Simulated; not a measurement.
## MoSeS monolayer, Janus: modes against biaxial strain in the plane of the sheet

Aim: how do the optical modes of MoSeS monolayer, Janus shift and split under this strain?

Calculated with an electronic-structure code; DFT PBEsol, scalar-relativistic, plane waves, PAW; PAW set soft_1.

### 1. The starting structure

The cell holds 3 atoms: 1 Mo, 1 S and 1 Se. Cell: a = 3.300 Å, b = 3.300 Å, c = 30.400 Å, α = 90.0°, β = 90.0°, γ = 120.0°. Vacuum lies along c. The height across the vacuum is the one that the program set for its solve, not the one typed.

### 2. A rough relaxation first

The start is far from rest, so a relaxation with loose tolerances brings it close first. The program lengthens the typed cell of 20.0 Å along the normal to 30.4 Å, as its cut-off of the electrostatics needs, and moves no atom.

input.yaml reads:

```yaml
crystal:
  lattice:
    - [3.3, 0.0, 0.0]
    - [-1.65, 2.85788, 0.0]
    - [0.0, 0.0, 20.0]
  atoms:
    - { symbol: Mo, position: [0.333333, 0.666667, 0.5] }
    - { symbol: S, position: [0.666667, 0.333333, 0.58] }
    - { symbol: Se, position: [0.666667, 0.333333, 0.415] }
  periodic: [true, true, false]
kpoints:
  mp_grid: { grid: [9, 9, 1] }
hamiltonian:
  xc: pbesol
  pseudopotentials: { kind: paw, paw: { folder: soft_1 }, xc_functional: pbe }
scf:
  occupations: { method: gaussian, width: 0.1 }
output:
  forces: true
  stress: true
  eigenvalues: true
relax:
  adjacent_minimum: "off"
  f_tol: 0.05
  max_steps: 80
  cell: { stress_2d_tol: 0.02 }
```

Started as:

```console
dft run input.yaml --threads 4 --pin off --max-ram 16384MiB --backend cpu --events-out ev --progress --plain --runs-dir out
```

Numbers of over 12 decimals in the logs are rounded to 6 here.

What it wrote:

```text
[...]
F+E_penalty+E_count = -11209.08495025 eV   max|allowed force component| = 2.542e-3 eV/Å   (the final SCF, on the basis selected at the relaxed cell)
  cell:  # Å, volume = 270.0908 Å³
    - [3.202969, 0, 0]
    - [-1.601485, 2.773853, 0]
    - [0, 0, 30.4]
  atoms:
    - { symbol: Mo, position: [0.333333, 0.666667, 0.329746] }
    - { symbol: S, position: [0.666667, 0.333333, 0.379892] }
    - { symbol: Se, position: [0.666667, 0.333333, 0.273914] }
[key lines of the parts left out:]
SCF converged after 9 iterations
Free energy (F): -11209.084950 eV
Fermi energy:    -4.831213 eV
P = ½ c Tr σ = 0.0098 N/m
```

Run time: 19 s. Hardware: 4 threads of Arm Neoverse V1, shared host; peak memory 0.58 GiB.

Step by step:

| step | energy less that of the first step (eV) | largest force component (eV/Å) | volume (Å³) |
| --- | --- | --- | --- |
| 1 | 0.0000 | 1.6052 | 286.70 |
| 2 | -0.1302 | 1.0418 | 270.38 |
| 3 | -0.1762 | 0.2169 | 267.86 |
| 4 | -0.1798 | 0.0286 | 270.56 |
| 5 | -0.1799 | 0.0023 | 270.09 |
| 6* | -0.1794 | 0.0025 | 270.09 |

Relaxation steps marked * repeat the geometry before them on a plane-wave basis chosen anew for their cell, so energy and pressure can jump there.

The run keeps the 6 symmetry operations that it works with, so distortions that break them were not tested.

| cell as run | before | after | change |
| --- | --- | --- | --- |
| a (Å) | 3.300 | 3.203 | -2.9 % |
| b (Å) | 3.300 | 3.203 | -2.9 % |

The atoms that moved most (Å, along periodic axes as changes of fractional coordinates times the final cell, across vacuum about the mean position):

```
atom     dx     dy      dz  length
  S2  0.000  0.000  -0.051   0.051
 Se3  0.000  0.000   0.027   0.027
 Mo1  0.000  0.000   0.024   0.024
```

Final coordinates:

```xyz
3
Lattice="3.2030 0.0000 0.0000 -1.6015 2.7739 0.0000 0.0000 0.0000 30.4000" Properties=species:S:1:pos:R:3
Mo    0.0000    1.8492   10.0243
S     1.6015    0.9246   11.5487
Se    1.6015    0.9246    8.3270
```

Numbers from this step:

| Item | Value |
| --- | --- |
| gap on the k-mesh | 1.702 eV |
| area per atom | 2.962 Å² |

The relaxation ends with a largest force component of 0.0025 eV/Å.

### 3. Bringing the structure to rest

Harmonic phonons are second derivatives at a point where the forces vanish, and they are wanted at zero stress, so atoms and cell are relaxed first.

input.yaml reads:

```yaml
crystal:
  lattice:
    - [3.2029693327, 0.0, 0.0]
    - [-1.6014846663, 2.7738528096, 0.0]
    - [0.0, 0.0, 30.4]
  atoms:
    - { symbol: Mo, position: [0.3333333333, 0.6666666667, 0.3297463016] }
    - { symbol: S, position: [0.6666666667, 0.3333333333, 0.3798918377] }
    - { symbol: Se, position: [0.6666666667, 0.3333333333, 0.2739144923] }
  periodic: [true, true, false]
kpoints:
  mp_grid: { grid: [12, 12, 1] }
hamiltonian:
  xc: pbesol
  pseudopotentials: { kind: paw, paw: { folder: soft_1 }, xc_functional: pbe }
scf:
  occupations: { method: gaussian, width: 0.02 }
output:
  forces: true
  stress: true
  eigenvalues: true
  write_density: true
  write_potential: true
  elf: true
  volumetric_format: npy
relax:
  adjacent_minimum: "off"
  f_tol: 0.005
  max_steps: 80
  cell: { stress_2d_tol: 0.02 }
```

What it wrote:

```text
[...]
Crystal: 3 atoms, lattice volume = 270.091 Å³
Basis set: ecut = 420 eV, 5333 PW (Γ), exchange–correlation on 48×48×432 points (8 copies of the dense FFT grid, shifted against one another)
Bands: 22, of which v1, the nominal top of the filled ones, is band 18 counted from 1 (17 counted from 0)
Symmetry: 6 space group operations
[...]
k-points: 19 of 144 (time reversal used)
[...]
SCF iter   1: F=—  HF=-11210.342572 eV  |F-HF|=—  |Δ(HF+E_count)|=         —  Δρ=3.57e-2  dr2=5.11e0  ethr=3.10e-3  ⟨swp⟩=18.0  Hψ=3851  notcnv=0
[...]
SCF iter  11: F=-11209.085000 eV  HF=-11209.085000 eV  |F-HF|=3.95e-10  |Δ(HF+E_count)|=   2.35e-8  Δρ=4.88e-7  dr2=1.97e-9  ethr=2.47e-11  ⟨swp⟩=10.4  Hψ=3312  notcnv=0
SCF 1 converged in 11 iterations: F = -11209.085000 eV  dr2 = 1.97e-9
[...]
relax step   1: F+E_penalty+E_count = -11209.08499986 eV  Δ(F+E_penalty+E_count) = +0.000e0 eV  max|allowed force component| = 2.505e-3 eV/Å  Δτ_max = 0.0000 Å  P = +0.010 N/m  Ω = 270.091 Å³  fix = [c, alpha, beta]  reactions: c +0.000 N/m  (11 SCF iters, dr2 threshold 1.00e-7 eV, accepted)
[...]
SCF iter   1: F=—  HF=-11209.085003 eV  |F-HF|=—  |Δ(HF+E_count)|=         —  Δρ=1.22e-6  dr2=5.28e-9  ethr=2.46e-7  ⟨swp⟩=6.6  Hψ=5758  notcnv=0
eigensolver tolerance schedule: the retry pair's looser diagonalisation over-reported the residual by 16783.03 of it (diagonalisation noise at an unbounded share of the residual, at the tolerance the schedule requests for it); recorded, not acted on — ethr = c·dr2/N_el stays at c = 1.0e-1
[...]
SCF iter   2: F=—  HF=-11209.085000 eV  |F-HF|=—  |Δ(HF+E_count)|=   3.01e-6  Δρ=8.51e-7  dr2=9.78e-9  ethr=1.47e-11  ⟨swp⟩=6.7  Hψ=1661  notcnv=0
[...]
SCF iter   7: F=-11209.085000 eV  HF=-11209.085000 eV  |F-HF|=5.46e-11  |Δ(HF+E_count)|=  3.53e-10  Δρ=1.54e-8  dr2=1.13e-12  ethr=1.00e-12  ⟨swp⟩=11.2  Hψ=3120  notcnv=0
SCF 2 converged in 7 iterations: F = -11209.085000 eV  dr2 = 1.13e-12
relax step   2: F+E_penalty+E_count = -11209.08499987 eV  Δ(F+E_penalty+E_count) = -1.775e-9 eV  max|allowed force component| = 2.504e-3 eV/Å  Δτ_max = 0.0000 Å  P = +0.010 N/m  Ω = 270.091 Å³  fix = [c, alpha, beta]  reactions: c +0.000 N/m  stress off target by 9.97e-3 N/m on what of the cell is left free  SCF on the basis re-selected at this cell (its energy is not comparable with the rows above)  (7 SCF iters)
basis re-selected at this cell: Δ(F+E_penalty+E_count) = -1.775e-9 eV, ΔP = +0.000 N/m vs the last step (what re-selecting the basis moved, of the pressure what is left beyond the Pulay correction that the steps carried, after the strain that the cell walked since its last selection, with what the two solves' SCF thresholds leave and, on support functions, any second-order correction that the steps lacked; it is no m [...]
WARN: The output density's exchange-correlation potential varies sharply where the density is thin. Do not read a vacuum level from v_tot or v_xc, or from such a field of the output density. On a cell that repeats whose density bears no net charge and no dipole along the vacuum's axis use v_es (v_loc + v_h of the components); under efield.dipole_correction with no amplitude use v_es + v_field, which holds any externa [...]
SCF converged after 7 iterations
Free energy (F): -11209.085000 eV
[...]
Internal energy: -11209.085000 eV  (E = F + TS)
E sigma→0 (E₀):  -11209.085000 eV
Fermi energy:    -4.831212 eV
[...]
--- Forces (eV/Å), atoms counted from 1 ---
  atom   1  Mo     0.00000000    -0.00000000    -0.00103837
  atom   2  S      0.00000000     0.00000000     0.00250432
  atom   3  Se    -0.00000000     0.00000000    -0.00146635
  max |Σ_I F_I| component: 3.98e-7 eV/Å
--- 2D stress c σ (N/m, compression-positive) ---
        0.009973      -0.000000       0.000000
       -0.000000       0.009973       0.000000
        0.000000       0.000000       0.000000
  P = ½ c Tr σ = 0.0100 N/m
--- Band table (eV; the first three rows and the last of 19) ---
  k-point 0: bands = [... 14 lower, -7.6713, -6.8370, -6.8370, -5.7536, -2.7253, -2.7253, -2.3628, -2.3628]
  k-point 1: bands = [... 14 lower, -7.8792, -6.9794, -6.7582, -5.7783, -2.9213, -2.7838, -2.6284, -2.4365]
  k-point 2: bands = [... 14 lower, -7.9096, -7.2192, -6.8088, -5.9645, -3.4823, -3.0080, -2.8853, -2.1372]
  k-point 18: bands = [... 14 lower, -9.1594, -8.6500, -7.8155, -5.6821, -3.9803, -2.8375, -2.1950, -0.8101]
--- Relaxed structure (1 steps of the walk, 1 accepted, 1 SCFs on fresh bases) ---
[...]
cell:  # Å, volume = 270.0908 Å³
    - [3.202969, -2.8867490458900593e-11, 0.0]
    - [-1.601485, 2.773853, 0.0]
    - [0.0, 0.0, 30.4]
  atoms:
    - { symbol: Mo, position: [0.333333, 0.666667, 0.329746] }
    - { symbol: S, position: [0.666667, 0.333333, 0.379892] }
    - { symbol: Se, position: [0.666667, 0.333333, 0.273914] }
```

Elapsed: 10 s, on 4 threads; peak memory 0.6 GiB.

Little changed from the start: no atom moved by 0.005 Å and no cell edge by 0.1 %.

Electrostatic potential energy in the ac plane at fractional y = 0.333, with atoms of S and Se within 0.2 Å of it. With pseudopotentials it is smooth inside the atoms' cores, unlike the true potential.

Values in eV, 24 rows by 14 columns, each cell a mean:
```
  0   0   0   0   0   0   0   0   0   0   0   0   0   0
  0   0   0   0   0   0   0   0   0   0   0   0   0   0
  0   0   0   0   0   0   0   0   0   0   0   0   0   0
  0   0   0   0   0   0   0   0   0   0   0   0   0   0
  0   0   0   0   0   0   0   0   0   0   0   0   0   0
  0   0   0   0   0   0   0   0   0   0   0   0   0   0
  0   0   0   0   0   0   0   0   0   0   0   0   0   0
  0   0   0   0   0   0   0   0   0   0   0   0   0   0
  0   0   0   0   0   0   0   0   0   0   0   0   0   0
  0   0   0   0   0   0   0   0   0   0   0   0   0   0
  0   0   0   0   0   0   0   0   0   0   0   0   0   0
  0   0   0   0   0   0   0   0   0   0   0   0   0   0
  0   0   0   0   0   0   0   0   0   0   0   0   0   0
  0   0   0   0   0   0   0  -1  -1  -1  -1  -1  -1   0
 -5  -3  -2  -2  -3  -8 -16 -20 -21 -22 -22 -21 -18 -12
-10 -12 -13 -13 -11 -10 -12 -14 -15 -15 -15 -14 -13 -10
-11 -13 -14 -14 -12 -10 -11 -12 -13 -13 -13 -13 -12 -10
 -8  -4  -3  -3  -6 -13 -21 -19 -11  -7  -8 -15 -21 -17
 -1  -1  -1  -1  -1  -2  -2  -3  -4  -5  -5  -4  -3  -2
  0   0   0   0   0   0   0   0   0   0   0   0   0   0
  0   0   0   0   0   0   0   0   0   0   0   0   0   0
  0   0   0   0   0   0   0   0   0   0   0   0   0   0
  0   0   0   0   0   0   0   0   0   0   0   0   0   0
  0   0   0   0   0   0   0   0   0   0   0   0   0   0
```
Columns run along a (3.2 Å; values clipped at the 3rd and 97th percentile), rows up along c (30.4 Å). Atoms in or near the plane, at fractional coordinates: S at (0.67, 0.38), Se at (0.67, 0.27).

Valence density in the ac plane at fractional y = 0.333, with atoms of S and Se within 0.2 Å of it. It is the smooth field of the valence electrons, not physical close to the nuclei.

Ten steps, logarithmic in the rise over the least value, from '0' (0 e/Å³) to '9' (23 e/Å³), each cell a mean:
```
00000000000000000
00000000000000000
00000000000000000
00000000000000000
00000000000000000
00000000000000000
00000000000000000
00000000000000000
00000000000000000
00000000000000000
00000000000000000
00000000000000000
00000000000000000
00000000000000000
11000112333233332
22222222222222222
22222222223333222
11111122468997532
00000000011111100
00000000000000000
00000000000000000
00000000000000000
00000000000000000
00000000000000000
```
Columns run along a (3.2 Å), rows up along c (30.4 Å). Atoms in or near the plane, at fractional coordinates: S at (0.67, 0.38), Se at (0.67, 0.27).

ELF in the ac plane at fractional y = 0.333, with atoms of S and Se within 0.2 Å of it. It is the smooth field of the valence electrons, not physical close to the nuclei.

Values, 24 rows by 14 columns, each cell a mean:
```
0.00 0.00 0.00 0.00 0.00 0.00 0.00 0.00 0.00 0.00 0.00 0.00 0.00 0.00
0.00 0.00 0.00 0.00 0.00 0.00 0.00 0.00 0.00 0.00 0.00 0.00 0.00 0.00
0.00 0.00 0.00 0.00 0.00 0.00 0.00 0.00 0.00 0.00 0.00 0.00 0.00 0.00
0.00 0.00 0.00 0.00 0.00 0.00 0.00 0.00 0.00 0.00 0.00 0.00 0.00 0.00
0.00 0.00 0.00 0.00 0.00 0.00 0.00 0.00 0.00 0.00 0.00 0.00 0.00 0.00
0.00 0.00 0.00 0.00 0.00 0.00 0.00 0.00 0.00 0.00 0.00 0.00 0.00 0.00
0.00 0.00 0.00 0.00 0.00 0.00 0.00 0.00 0.00 0.00 0.00 0.00 0.00 0.00
0.00 0.00 0.00 0.00 0.00 0.00 0.00 0.00 0.00 0.00 0.00 0.00 0.00 0.00
0.00 0.00 0.00 0.00 0.00 0.00 0.00 0.00 0.00 0.00 0.00 0.00 0.00 0.00
0.00 0.00 0.00 0.00 0.00 0.00 0.00 0.00 0.00 0.00 0.00 0.00 0.00 0.00
0.00 0.00 0.00 0.00 0.00 0.00 0.00 0.00 0.00 0.00 0.00 0.00 0.00 0.00
0.00 0.00 0.00 0.00 0.00 0.00 0.00 0.00 0.00 0.00 0.00 0.00 0.00 0.00
0.00 0.00 0.00 0.00 0.00 0.01 0.02 0.04 0.06 0.07 0.06 0.05 0.03 0.01
0.15 0.04 0.01 0.02 0.09 0.27 0.46 0.60 0.67 0.70 0.69 0.64 0.54 0.38
0.60 0.29 0.13 0.17 0.45 0.74 0.83 0.76 0.57 0.48 0.51 0.66 0.81 0.81
0.34 0.25 0.22 0.23 0.30 0.43 0.53 0.57 0.52 0.46 0.48 0.55 0.56 0.48
0.32 0.25 0.23 0.24 0.29 0.38 0.45 0.48 0.47 0.45 0.46 0.48 0.48 0.42
0.62 0.36 0.19 0.24 0.50 0.72 0.76 0.68 0.51 0.39 0.44 0.59 0.73 0.76
0.26 0.09 0.03 0.05 0.17 0.41 0.60 0.71 0.77 0.79 0.79 0.75 0.67 0.52
0.01 0.00 0.00 0.00 0.01 0.02 0.05 0.09 0.13 0.15 0.14 0.11 0.07 0.04
0.00 0.00 0.00 0.00 0.00 0.00 0.00 0.00 0.00 0.00 0.00 0.00 0.00 0.00
0.00 0.00 0.00 0.00 0.00 0.00 0.00 0.00 0.00 0.00 0.00 0.00 0.00 0.00
0.00 0.00 0.00 0.00 0.00 0.00 0.00 0.00 0.00 0.00 0.00 0.00 0.00 0.00
0.00 0.00 0.00 0.00 0.00 0.00 0.00 0.00 0.00 0.00 0.00 0.00 0.00 0.00
```
Columns run along a (3.2 Å), rows up along c (30.4 Å). Atoms in or near the plane, at fractional coordinates: S at (0.67, 0.38), Se at (0.67, 0.27).

### 4. Tight relaxation

Phonons need small forces and stress, so the relaxation is finished with tight tolerances on 12×12×1 k points.

Changes to input.yaml since step 3:

```diff
@@ -16,3 +16,3 @@
 scf:
-  occupations: { method: gaussian, width: 0.02 }
+  occupations: { method: fixed }
 output:
@@ -27,4 +27,4 @@
   adjacent_minimum: "off"
-  f_tol: 0.005
-  max_steps: 80
-  cell: { stress_2d_tol: 0.02 }
+  f_tol: 0.001
+  max_steps: 60
+  cell: { stress_2d_tol: 0.002 }
```

What it wrote:

```text
[...]
Crystal: 3 atoms, lattice volume = 270.091 Å³
Basis set: ecut = 420 eV, 5333 PW (Γ), exchange–correlation on 48×48×432 points (8 copies of the dense FFT grid, shifted against one another)
Bands: 22, of which v1, the nominal top of the filled ones, is band 18 counted from 1 (17 counted from 0)
Symmetry: 6 space group operations
[...]
k-points: 19 of 144 (time reversal used)
[...]
--- Relaxed structure (3 steps of the walk, 3 accepted, 1 SCFs on fresh bases) ---
[...]
cell:  # Å, volume = 270.1142 Å³
    - [3.203108, -2.8868741925194358e-11, 0]
    - [-1.601554, 2.773973, 0]
    - [0, 0, 30.4]
  atoms:
    - { symbol: Mo, position: [0.333333, 0.666667, 0.329746] }
    - { symbol: S, position: [0.666667, 0.333333, 0.379894] }
    - { symbol: Se, position: [0.666667, 0.333333, 0.273913] }
[key lines of the parts left out:]
SCF converged after 10 iterations
Free energy (F): -11209.085000 eV
Fermi energy:    -5.682095 eV
P = ½ c Tr σ = -0.0007 N/m
```

Elapsed: 17 s, on 4 threads; peak memory 0.6 GiB; 66 s of CPU time.

Little changed from the start: no atom moved by 0.005 Å and no cell edge by 0.1 %.

This step gave:

| Property | Result |
| --- | --- |
| gap on the k-mesh | 1.701 eV |

Valence density in the ac plane at fractional y = 0.333, with atoms of S and Se within 0.2 Å of it. It is the smooth field of the valence electrons, not physical close to the nuclei.

Values in e/Å³, 24 rows by 14 columns, each cell a mean:
```
 0  0  0  0  0  0  0  0  0  0  0  0  0  0
 0  0  0  0  0  0  0  0  0  0  0  0  0  0
 0  0  0  0  0  0  0  0  0  0  0  0  0  0
 0  0  0  0  0  0  0  0  0  0  0  0  0  0
 0  0  0  0  0  0  0  0  0  0  0  0  0  0
 0  0  0  0  0  0  0  0  0  0  0  0  0  0
 0  0  0  0  0  0  0  0  0  0  0  0  0  0
 0  0  0  0  0  0  0  0  0  0  0  0  0  0
 0  0  0  0  0  0  0  0  0  0  0  0  0  0
 0  0  0  0  0  0  0  0  0  0  0  0  0  0
 0  0  0  0  0  0  0  0  0  0  0  0  0  0
 0  0  0  0  0  0  0  0  0  0  0  0  0  0
 0  0  0  0  0  0  0  0  0  0  0  0  0  0
 0  0  0  0  0  0  0  0  0  0  0  0  0  0
 0  0  0  0  0  0  1  1  1  1  1  1  1  1
 0  0  0  0  0  0  1  1  1  1  1  1  1  0
 0  0  0  0  0  0  0  1  1  1  1  1  1  0
 0  0  0  0  0  0  1  3 11 22 17  6  2  1
 0  0  0  0  0  0  0  0  0  0  0  0  0  0
 0  0  0  0  0  0  0  0  0  0  0  0  0  0
 0  0  0  0  0  0  0  0  0  0  0  0  0  0
 0  0  0  0  0  0  0  0  0  0  0  0  0  0
 0  0  0  0  0  0  0  0  0  0  0  0  0  0
 0  0  0  0  0  0  0  0  0  0  0  0  0  0
```
Columns run along a (3.2 Å), rows up along c (30.4 Å). Atoms in or near the plane, at fractional coordinates: S at (0.67, 0.38), Se at (0.67, 0.27).

Electrostatic potential energy in the ac plane at fractional y = 0.333, with atoms of S and Se within 0.2 Å of it. With pseudopotentials it is smooth inside the atoms' cores, unlike the true potential.

Ten even steps from '0' (-22 eV) to '9' (0 eV), each cell a mean:
```
99999999999999999
99999999999999999
99999999999999999
99999999999999999
99999999999999999
99999999999999999
99999999999999999
99999999999999999
99999999999999999
99999999999999999
99999999999999999
99999999999999999
99999999999999999
99999999999999999
78998873100000125
54434455433333345
54333455444444445
67888751025665102
99999998887778889
99999999999999999
99999999999999999
99999999999999999
99999999999999999
99999999999999999
```
Columns run along a (3.2 Å; values clipped at the 3rd and 97th percentile), rows up along c (30.4 Å). Atoms in or near the plane, at fractional coordinates: S at (0.67, 0.38), Se at (0.67, 0.27).

ELF in the ac plane at fractional y = 0.333, with atoms of S and Se within 0.2 Å of it. It is the smooth field of the valence electrons, not physical close to the nuclei.

Values, 24 rows by 14 columns, each cell a mean:
```
0.00 0.00 0.00 0.00 0.00 0.00 0.00 0.00 0.00 0.00 0.00 0.00 0.00 0.00
0.00 0.00 0.00 0.00 0.00 0.00 0.00 0.00 0.00 0.00 0.00 0.00 0.00 0.00
0.00 0.00 0.00 0.00 0.00 0.00 0.00 0.00 0.00 0.00 0.00 0.00 0.00 0.00
0.00 0.00 0.00 0.00 0.00 0.00 0.00 0.00 0.00 0.00 0.00 0.00 0.00 0.00
0.00 0.00 0.00 0.00 0.00 0.00 0.00 0.00 0.00 0.00 0.00 0.00 0.00 0.00
0.00 0.00 0.00 0.00 0.00 0.00 0.00 0.00 0.00 0.00 0.00 0.00 0.00 0.00
0.00 0.00 0.00 0.00 0.00 0.00 0.00 0.00 0.00 0.00 0.00 0.00 0.00 0.00
0.00 0.00 0.00 0.00 0.00 0.00 0.00 0.00 0.00 0.00 0.00 0.00 0.00 0.00
0.00 0.00 0.00 0.00 0.00 0.00 0.00 0.00 0.00 0.00 0.00 0.00 0.00 0.00
0.00 0.00 0.00 0.00 0.00 0.00 0.00 0.00 0.00 0.00 0.00 0.00 0.00 0.00
0.00 0.00 0.00 0.00 0.00 0.00 0.00 0.00 0.00 0.00 0.00 0.00 0.00 0.00
0.00 0.00 0.00 0.00 0.00 0.00 0.00 0.00 0.00 0.00 0.00 0.00 0.00 0.00
0.00 0.00 0.00 0.00 0.00 0.01 0.02 0.04 0.06 0.07 0.06 0.05 0.03 0.01
0.15 0.04 0.01 0.02 0.09 0.27 0.46 0.60 0.67 0.70 0.69 0.64 0.54 0.38
0.60 0.29 0.13 0.17 0.45 0.74 0.83 0.76 0.57 0.48 0.51 0.66 0.81 0.81
0.34 0.25 0.22 0.23 0.30 0.43 0.53 0.57 0.52 0.46 0.48 0.55 0.56 0.48
0.32 0.25 0.23 0.24 0.29 0.38 0.45 0.48 0.47 0.45 0.46 0.48 0.48 0.42
0.62 0.36 0.19 0.24 0.50 0.72 0.76 0.68 0.51 0.39 0.44 0.59 0.73 0.76
0.26 0.09 0.03 0.05 0.17 0.41 0.60 0.71 0.77 0.79 0.79 0.75 0.67 0.52
0.01 0.00 0.00 0.00 0.01 0.02 0.05 0.09 0.13 0.15 0.14 0.11 0.07 0.04
0.00 0.00 0.00 0.00 0.00 0.00 0.00 0.00 0.00 0.00 0.00 0.00 0.00 0.00
0.00 0.00 0.00 0.00 0.00 0.00 0.00 0.00 0.00 0.00 0.00 0.00 0.00 0.00
0.00 0.00 0.00 0.00 0.00 0.00 0.00 0.00 0.00 0.00 0.00 0.00 0.00 0.00
0.00 0.00 0.00 0.00 0.00 0.00 0.00 0.00 0.00 0.00 0.00 0.00 0.00 0.00
```
Columns run along a (3.2 Å), rows up along c (30.4 Å). Atoms in or near the plane, at fractional coordinates: S at (0.67, 0.38), Se at (0.67, 0.27).

The largest force component left is 0.14 meV/Å, within the tolerances set.

(Part 1 of 2 ends here.)

[Logs are printed without paths, hosts, clocks, repeated set-up lines and the standing remarks that a program may print on its own settings, such as how far it seeks lower states.]

[Hosts, paths, dates, database ids (printed as entryN), source tags and the programs' standing remarks are cut or masked in the printed files.]
